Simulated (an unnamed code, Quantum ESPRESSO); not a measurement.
# Rh (Fm-3m): electron–phonon coupling with Quantum ESPRESSO, part 2 of 5

Each step names its level of theory.

So far. Step 2 (Relaxation): The largest force is now zero by symmetry and the largest stress component 0.0075 GPa. Step 3 (Second program, ground state): With these potentials, mesh and smearing the cell is at 0.82 GPa. The relaxed cell has a = 3.830 Å (conventional setting).

### 4. Phonons and couplings with ph.x: Fermi–Dirac smearing of 0.1 eV

Level of this step: DFT PBE, scalar-relativistic, plane waves, GBRV ultrasoft pseudopotentials (Quantum ESPRESSO).

ph.x gives each mode's frequency and linewidth; λ of a mode follows from Gaussian double-delta sums over the k mesh, here at four widths.

The input, ph.in:

```
phonons and couplings
 &inputph
    prefix='x',
    outdir='./tmp',
    tr2_ph=1.0d-15,
    fildyn='x.dyn',
    fildvscf='dvscf',
    ldisp=.true.,
    nq1=3,
    nq2=3,
    nq3=3,
    electron_phonon='simple',
    el_ph_ngauss=0,
    el_ph_sigma=0.00734986,
    el_ph_nsigma=4,
    alpha_mix(1)=0.5,
    amass(1)=102.9055,
 /
```

On the command line:

```
> OMP_NUM_THREADS=1 mpirun -n 4 ph.x -nk 4 -in ph.in > ph.x.log
```

The log of the run:

```text
[banner, memory and clock lines left out]
Program PHONON v.7.5

     ./tmp/x.save/

     IMPORTANT: XC functional enforced from input :
     Exchange-correlation= PBE
                           (   1   4   3   4   0   0   0)
     Any further DFT definition will be discarded
     Please, verify this is what you really want

     G-vector sticks info

     negative rho (up, down):  5.920E-02 0.000E+00
     Reading collected, re-writing distributed wavefunctions in ./tmp/

     Dynamical matrices for ( 3, 3, 3)  uniform grid of q-points
     (   4 q-points):
       N         xq(1)         xq(2)         xq(3)
       1   0.000000000   0.000000000   0.000000000
       2   0.235702260   0.235702260  -0.235702260
       3   0.471404521  -0.000000000   0.000000000
       4  -0.000000000  -0.471404521   0.471404521

     Number and degeneracy of irreps per q-point
       N         xq(1)         xq(2)         xq(3)   N irreps
       1   0.000000000   0.000000000   0.000000000       1
        3
       2   0.235702260   0.235702260  -0.235702260       2
        1   2
       3   0.471404521  -0.000000000   0.000000000       2
        1   2
       4  -0.000000000  -0.471404521   0.471404521       3
     No degeneracy

     Saving dvscf to file. Distribute only q points, not irreducible representations.

     Calculation of q =    0.0000000   0.0000000   0.0000000

     phonons and couplings

     bravais-lattice index     =            0
     lattice parameter (alat)  =       5.1182  a.u.
     unit-cell volume          =      94.8084 (a.u.)^3
     number of atoms/cell      =            1
     number of atomic types    =            1
     kinetic-energy cut-off    =      45.0000  Ry
     charge density cut-off    =     360.0000  Ry
     convergence threshold     =      1.0E-15
     beta                      =       0.5000
     number of iterations used =            4
     Exchange-correlation= PBE
                           (   1   4   3   4   0   0   0)

     celldm(1)=    5.11824  celldm(2)=    0.00000  celldm(3)=    0.00000
     celldm(4)=    0.00000  celldm(5)=    0.00000  celldm(6)=    0.00000

     crystal axes: (cart. coord. in units of alat)
               a(1) = (  0.0000  0.7071  0.7071 )
               a(2) = (  0.7071  0.0000  0.7071 )
               a(3) = (  0.7071  0.7071  0.0000 )

     reciprocal axes: (cart. coord. in units 2 pi/alat)
               b(1) = ( -0.7071  0.7071  0.7071 )
               b(2) = (  0.7071 -0.7071  0.7071 )
               b(3) = (  0.7071  0.7071 -0.7071 )

     Atoms inside the unit cell:

     Cartesian axes

     site n.  atom      mass           positions (alat units)
        1  Rh    102.9055   tau(    1) = (    0.00000    0.00000    0.00000  )

     Computing dynamical matrix for
                    q = (   0.0000000   0.0000000   0.0000000 )

     49 Sym.Ops. (with q -> -q+G )

     G cutoff =  238.8823  (  10969 G-vectors)     FFT grid: ( 32, 32, 32)
     G cutoff =  119.4412  (   3839 G-vectors)  smooth grid: ( 24, 24, 24)

     number of k points=   120  Fermi-Dirac smearing, width (Ry)=  0.0073

     PseudoPot. # 1 for Rh read from file:
     ./pseudo/Rh.upf
     Pseudo is Ultrasoft + core correction, Zval = 15.0
     Using radial grid of  969 points,  7 beta functions with:
                l(1) =   0
                l(2) =   0
                l(3) =   1
                l(4) =   1
                l(5) =   2
                l(6) =   2
                l(7) =   2
     Q(r) pseudized with  8 coefficients,  rinner =    1.200   1.200   1.200
                                                       1.200   1.200

     Mode symmetry, O_h (m-3m)  point group:

     Atomic displacements:
     There are    1 irreducible representations

     Representation     1      3 modes -  To be done

     Alpha used in Ewald sum =   2.8000

     negative rho (up, down):  5.920E-02 0.000E+00

     Representation #   1 modes #   1   2   3

     Self-consistent Calculation

     Pert. #  1: Fermi energy shift (Ry) =    -3.4466E-26    -1.5673E-37
     Pert. #  2: Fermi energy shift (Ry) =     1.7233E-26     2.6645E-37
     Pert. #  3: Fermi energy shift (Ry) =    -5.3853E-27     3.9183E-37

      thresh= 1.000E-02 alpha_mix =  0.500 |ddv_scf|^2 =  5.638E-06

     Pert. #  1: Fermi energy shift (Ry) =    -4.3082E-27    -1.4694E-39
     Pert. #  2: Fermi energy shift (Ry) =     1.2925E-26    -4.8979E-40
     Pert. #  3: Fermi energy shift (Ry) =    -3.5004E-27    -2.6938E-39

      thresh= 2.374E-04 alpha_mix =  0.500 |ddv_scf|^2 =  2.886E-07

     Pert. #  1: Fermi energy shift (Ry) =     2.5849E-26     6.1224E-40
     Pert. #  2: Fermi energy shift (Ry) =     3.6620E-26    -1.0408E-39
     Pert. #  3: Fermi energy shift (Ry) =     1.1363E-25    -1.5306E-39

      thresh= 5.372E-05 alpha_mix =  0.500 |ddv_scf|^2 =  2.815E-09

     Pert. #  1: Fermi energy shift (Ry) =    -2.5849E-26    -3.0612E-41
     Pert. #  2: Fermi energy shift (Ry) =     8.6165E-27     1.4923E-40
     Pert. #  3: Fermi energy shift (Ry) =     1.7233E-26    -1.9132E-41

      thresh= 5.306E-06 alpha_mix =  0.500 |ddv_scf|^2 =  2.603E-11

     Pert. #  1: Fermi energy shift (Ry) =     0.0000E+00    -2.8699E-42
     Pert. #  2: Fermi energy shift (Ry) =     6.4623E-27    -1.4349E-42
     Pert. #  3: Fermi energy shift (Ry) =    -2.3695E-26     1.1001E-41

      thresh= 5.102E-07 alpha_mix =  0.500 |ddv_scf|^2 =  1.037E-12

     Pert. #  1: Fermi energy shift (Ry) =    -8.6165E-27    -4.7831E-42
     Pert. #  2: Fermi energy shift (Ry) =    -4.3082E-27     8.1313E-42
     Pert. #  3: Fermi energy shift (Ry) =    -4.7391E-26     1.1958E-41

      thresh= 1.018E-07 alpha_mix =  0.500 |ddv_scf|^2 =  2.067E-14

     Pert. #  1: Fermi energy shift (Ry) =    -1.2925E-26    -2.8699E-42
     Pert. #  2: Fermi energy shift (Ry) =    -1.2925E-26    -1.4349E-42
     Pert. #  3: Fermi energy shift (Ry) =    -1.9387E-26     1.1001E-41

      thresh= 1.438E-08 alpha_mix =  0.500 |ddv_scf|^2 =  3.707E-17

     End of self-consistent calculation

     Convergence has been achieved

     Number of q in the star =    1
     List of q in the star:
          1   0.000000000   0.000000000   0.000000000

     Diagonalizing the dynamical matrix

     q = (    0.000000000   0.000000000   0.000000000 )

 **************************************************************************
     freq (    1) =       0.104908 [THz] =       3.499341 [cm-1]
     freq (    2) =       0.104908 [THz] =       3.499341 [cm-1]
     freq (    3) =       0.104908 [THz] =       3.499341 [cm-1]
 **************************************************************************

     Mode symmetry, O_h (m-3m)  point group:

[...]
(   1   4   3   4   0   0   0)

     celldm(1)=   5.118240  celldm(2)=   0.000000  celldm(3)=   0.000000
     celldm(4)=   0.000000  celldm(5)=   0.000000  celldm(6)=   0.000000

     crystal axes: (cart. coord. in units of alat)
               a(1) = (   0.000000   0.707107   0.707107 )
               a(2) = (   0.707107   0.000000   0.707107 )
               a(3) = (   0.707107   0.707107   0.000000 )

     reciprocal axes: (cart. coord. in units 2 pi/alat)
               b(1) = ( -0.707107  0.707107  0.707107 )
               b(2) = (  0.707107 -0.707107  0.707107 )
               b(3) = (  0.707107  0.707107 -0.707107 )

     PseudoPot. # 1 for Rh read from file:
     ./pseudo/Rh.upf
     Pseudo is Ultrasoft + core correction, Zval = 15.0
     Using radial grid of  969 points,  7 beta functions with:
[...]
l(7) =   2
     Q(r) pseudized with  8 coefficients,  rinner =    1.200   1.200   1.200
                                                       1.200   1.200

     atomic species   valence    mass     pseudopotential
     Rh               15.00   102.90550     Rh( 1.00)

     48 Sym. Ops., with inversion, found

   Cartesian axes

     site n.     atom                  positions (alat units)
         1        Rh     tau(   1) = (   0.0000000   0.0000000   0.0000000  )

     number of k points=  1920  Fermi-Dirac smearing, width (Ry)=  0.0073

     Number of k-points >= 100: set verbosity='high' to print them.

     Dense  grid:    10969 G-vectors     FFT dimensions: (  32,  32,  32)

     Smooth grid:     3839 G-vectors     FFT dimensions: (  24,  24,  24)

     The potential is recalculated from file :
     ./tmp/_ph0/x.q_4/x.save/charge-density

     negative rho (up, down):  5.920E-02 0.000E+00
     Starting wfcs are   12 atomic +    3 random wfcs

     Band Structure Calculation
     Davidson diagonalization with overlap

     ethr =  6.67E-11,  avg # of iterations = 14.7

     End of band structure calculation

     Number of k-points >= 100: set verbosity='high' to print the bands.

     the Fermi energy is    20.7905 ev

     Writing config to output data dir ./tmp/_ph0/x.q_4/x.save/ :
     XML data file

     phonons and couplings

     bravais-lattice index     =            0
     lattice parameter (alat)  =       5.1182  a.u.
     unit-cell volume          =      94.8084 (a.u.)^3
     number of atoms/cell      =            1
     number of atomic types    =            1
     kinetic-energy cut-off    =      45.0000  Ry
     charge density cut-off    =     360.0000  Ry
     convergence threshold     =      1.0E-15
     beta                      =       0.5000
     number of iterations used =            4
     Exchange-correlation= PBE
                           (   1   4   3   4   0   0   0)

     celldm(1)=    5.11824  celldm(2)=    0.00000  celldm(3)=    0.00000
     celldm(4)=    0.00000  celldm(5)=    0.00000  celldm(6)=    0.00000

     crystal axes: (cart. coord. in units of alat)
               a(1) = (  0.0000  0.7071  0.7071 )
               a(2) = (  0.7071  0.0000  0.7071 )
               a(3) = (  0.7071  0.7071  0.0000 )

     reciprocal axes: (cart. coord. in units 2 pi/alat)
               b(1) = ( -0.7071  0.7071  0.7071 )
               b(2) = (  0.7071 -0.7071  0.7071 )
               b(3) = (  0.7071  0.7071 -0.7071 )

     Atoms inside the unit cell:

     Cartesian axes

     site n.  atom      mass           positions (alat units)
        1  Rh    102.9055   tau(    1) = (    0.00000    0.00000    0.00000  )

     Computing dynamical matrix for
                    q = (  -0.0000000  -0.4714045   0.4714045 )

      4 Sym.Ops. (no q -> -q+G )

     G cutoff =  238.8823  (  10969 G-vectors)     FFT grid: ( 32, 32, 32)
     G cutoff =  119.4412  (   3839 G-vectors)  smooth grid: ( 24, 24, 24)

     number of k points=  1920  Fermi-Dirac smearing, width (Ry)=  0.0073

     PseudoPot. # 1 for Rh read from file:
     ./pseudo/Rh.upf
     Pseudo is Ultrasoft + core correction, Zval = 15.0
     Using radial grid of  969 points,  7 beta functions with:
                l(1) =   0
                l(2) =   0
                l(3) =   1
                l(4) =   1
                l(5) =   2
                l(6) =   2
                l(7) =   2
     Q(r) pseudized with  8 coefficients,  rinner =    1.200   1.200   1.200
                                                       1.200   1.200

     Mode symmetry, C_2v (mm2)  point group:

     Atomic displacements:
     There are    3 irreducible representations

     Representation     1      1 modes -  To be done

     Representation     2      1 modes -  To be done

     Representation     3      1 modes -  To be done

     Alpha used in Ewald sum =   2.8000

     negative rho (up, down):  5.920E-02 0.000E+00

     Representation #   1 mode #   1

     Self-consistent Calculation

[...]
End of self-consistent calculation

     Convergence has been achieved

     Representation #   2 mode #   2

     Self-consistent Calculation

[...]
End of self-consistent calculation

     Convergence has been achieved

     Representation #   3 mode #   3

     Self-consistent Calculation

[...]
thresh= 2.188E-03 alpha_mix =  0.500 |ddv_scf|^2 =  1.620E-05

      thresh= 4.025E-04 alpha_mix =  0.500 |ddv_scf|^2 =  1.189E-07

      thresh= 3.448E-05 alpha_mix =  0.500 |ddv_scf|^2 =  4.410E-09

      thresh= 6.641E-06 alpha_mix =  0.500 |ddv_scf|^2 =  2.510E-11

      thresh= 5.010E-07 alpha_mix =  0.500 |ddv_scf|^2 =  2.293E-12

      thresh= 1.514E-07 alpha_mix =  0.500 |ddv_scf|^2 =  4.832E-14

      thresh= 2.198E-08 alpha_mix =  0.500 |ddv_scf|^2 =  3.410E-15

      thresh= 5.840E-09 alpha_mix =  0.500 |ddv_scf|^2 =  1.138E-16

     End of self-consistent calculation

     Convergence has been achieved

     Number of q in the star =   12
     List of q in the star:
[...]
5  -0.471404521   0.471404521  -0.000000000
          6   0.471404521  -0.471404521   0.000000000
          7  -0.471404521  -0.471404521  -0.000000000
          8  -0.000000000   0.471404521  -0.471404521
          9   0.471404521  -0.000000000  -0.471404521
         10   0.471404521  -0.000000000   0.471404521
         11  -0.471404521   0.000000000  -0.471404521
         12  -0.471404521   0.000000000   0.471404521

     Diagonalizing the dynamical matrix

     q = (   -0.000000000  -0.471404521   0.471404521 )

 **************************************************************************
     freq (    1) =       4.371408 [THz] =     145.814477 [cm-1]
     freq (    2) =       5.566876 [THz] =     185.691009 [cm-1]
     freq (    3) =       5.684083 [THz] =     189.600595 [cm-1]
 **************************************************************************

     Mode symmetry, C_2v (mm2)  point group:

     freq (   1-   1) =        145.8  [cm-1]   --> B_1  D_3  S_3
     freq (   2-   2) =        185.7  [cm-1]   --> B_2  D_4  S_4
     freq (   3-   3) =        189.6  [cm-1]   --> A_1  D_1  S_1

     Gaussian Broadening:   0.007 Ry, ngauss=   0
     DOS =  9.699975 states/spin/Ry/Unit Cell at Ef= 20.816322 eV
     double delta at Ef =174.711292
[...]
Gaussian Broadening:   0.015 Ry, ngauss=   0
     DOS =  9.171489 states/spin/Ry/Unit Cell at Ef= 20.797233 eV
     double delta at Ef =187.328978
[...]
lambda(    2)=  0.1933   gamma=   52.47 GHz
     lambda(    3)=  0.3034   gamma=   85.85 GHz

     Gaussian Broadening:   0.022 Ry, ngauss=   0
     DOS =  9.490391 states/spin/Ry/Unit Cell at Ef= 20.781907 eV
     double delta at Ef =203.137676
     lambda(    1)=  0.2653   gamma=   45.94 GHz
     lambda(    2)=  0.2027   gamma=   56.94 GHz
     lambda(    3)=  0.2769   gamma=   81.07 GHz

     Gaussian Broadening:   0.029 Ry, ngauss=   0
     DOS =  9.821577 states/spin/Ry/Unit Cell at Ef= 20.769958 eV
     double delta at Ef =213.304247
     lambda(    1)=  0.2627   gamma=   47.09 GHz
     lambda(    2)=  0.2087   gamma=   60.65 GHz
     lambda(    3)=  0.2660   gamma=   80.59 GHz
```

Numbers from this step:

* highest frequency, solved or plainly interpolated: 219.1 cm⁻¹
* omega log against width: 20.3, 19.92, 19.84, 19.84 meV, at widths 0.1 to 0.4 eV

As ph.x prints them, no sum rule imposed; at the zone centre the sum is no linewidth. Double-delta sums:

```
q1      q2       q3  star  mode  omega (meV)  lambda_q, sigma 0.1 eV  lambda_q, sigma 0.2 eV  lambda_q, sigma 0.3 eV  lambda_q, sigma 0.4 eV  half width at sigma 0.2 (meV)
 0       0        0     1     1       0.4339                       0                       0                       0                       0                        8.27e-5
 0       0        0     1     2       0.4339                       0                       0                       0                       0                        8.27e-5
 0       0        0     1     3       0.4339                       0                       0                       0                       0                        8.27e-5
 0       0   0.3333     8     1        14.08                  0.2248                  0.1871                  0.1811                  0.1777                        0.07849
 0       0   0.3333     8     2        14.08                  0.2248                  0.1871                  0.1811                  0.1777                        0.07849
 0       0   0.3333     8     3        27.11                  0.1217                  0.1071                  0.0951                  0.0873                         0.1668
 0  0.3333   0.3333     6     1        19.26                  0.0711                  0.1061                  0.1236                  0.1288                        0.08333
 0  0.3333   0.3333     6     2        19.26                  0.0711                  0.1061                  0.1236                  0.1288                        0.08333
 0  0.3333   0.3333     6     3        27.16                  0.1194                  0.0848                  0.0915                  0.0969                         0.1324
 0  0.3333  -0.3333    12     1        18.08                  0.1204                  0.2412                  0.2653                  0.2627                         0.1669
 0  0.3333  -0.3333    12     2        23.02                  0.1761                  0.1933                  0.2027                  0.2087                          0.217
 0  0.3333  -0.3333    12     3        23.51                   0.439                  0.3034                  0.2769                   0.266                          0.355
```

Mean over the q mesh without its centre; few wavevectors enter, so none of the widths can be taken as converged. Coupling constant λ, lambda against Gaussian width:

```
Gaussian width (eV)  coupling constant λ, lambda
              0.100                        0.576
              0.200                        0.557
              0.300                        0.563
              0.400                        0.558
```

λ runs from 0.576 at 0.1 eV to 0.558 at 0.4 eV.

(Continued in part 3 of 5.)

[Logs are printed without paths, hosts, clocks, repeated set-up lines and the standing remarks that a program may print on its own settings, such as how far it seeks lower states.]

[Hosts, paths, dates, database ids (printed as entryN), source tags and the programs' standing remarks are cut or masked in the printed files.]
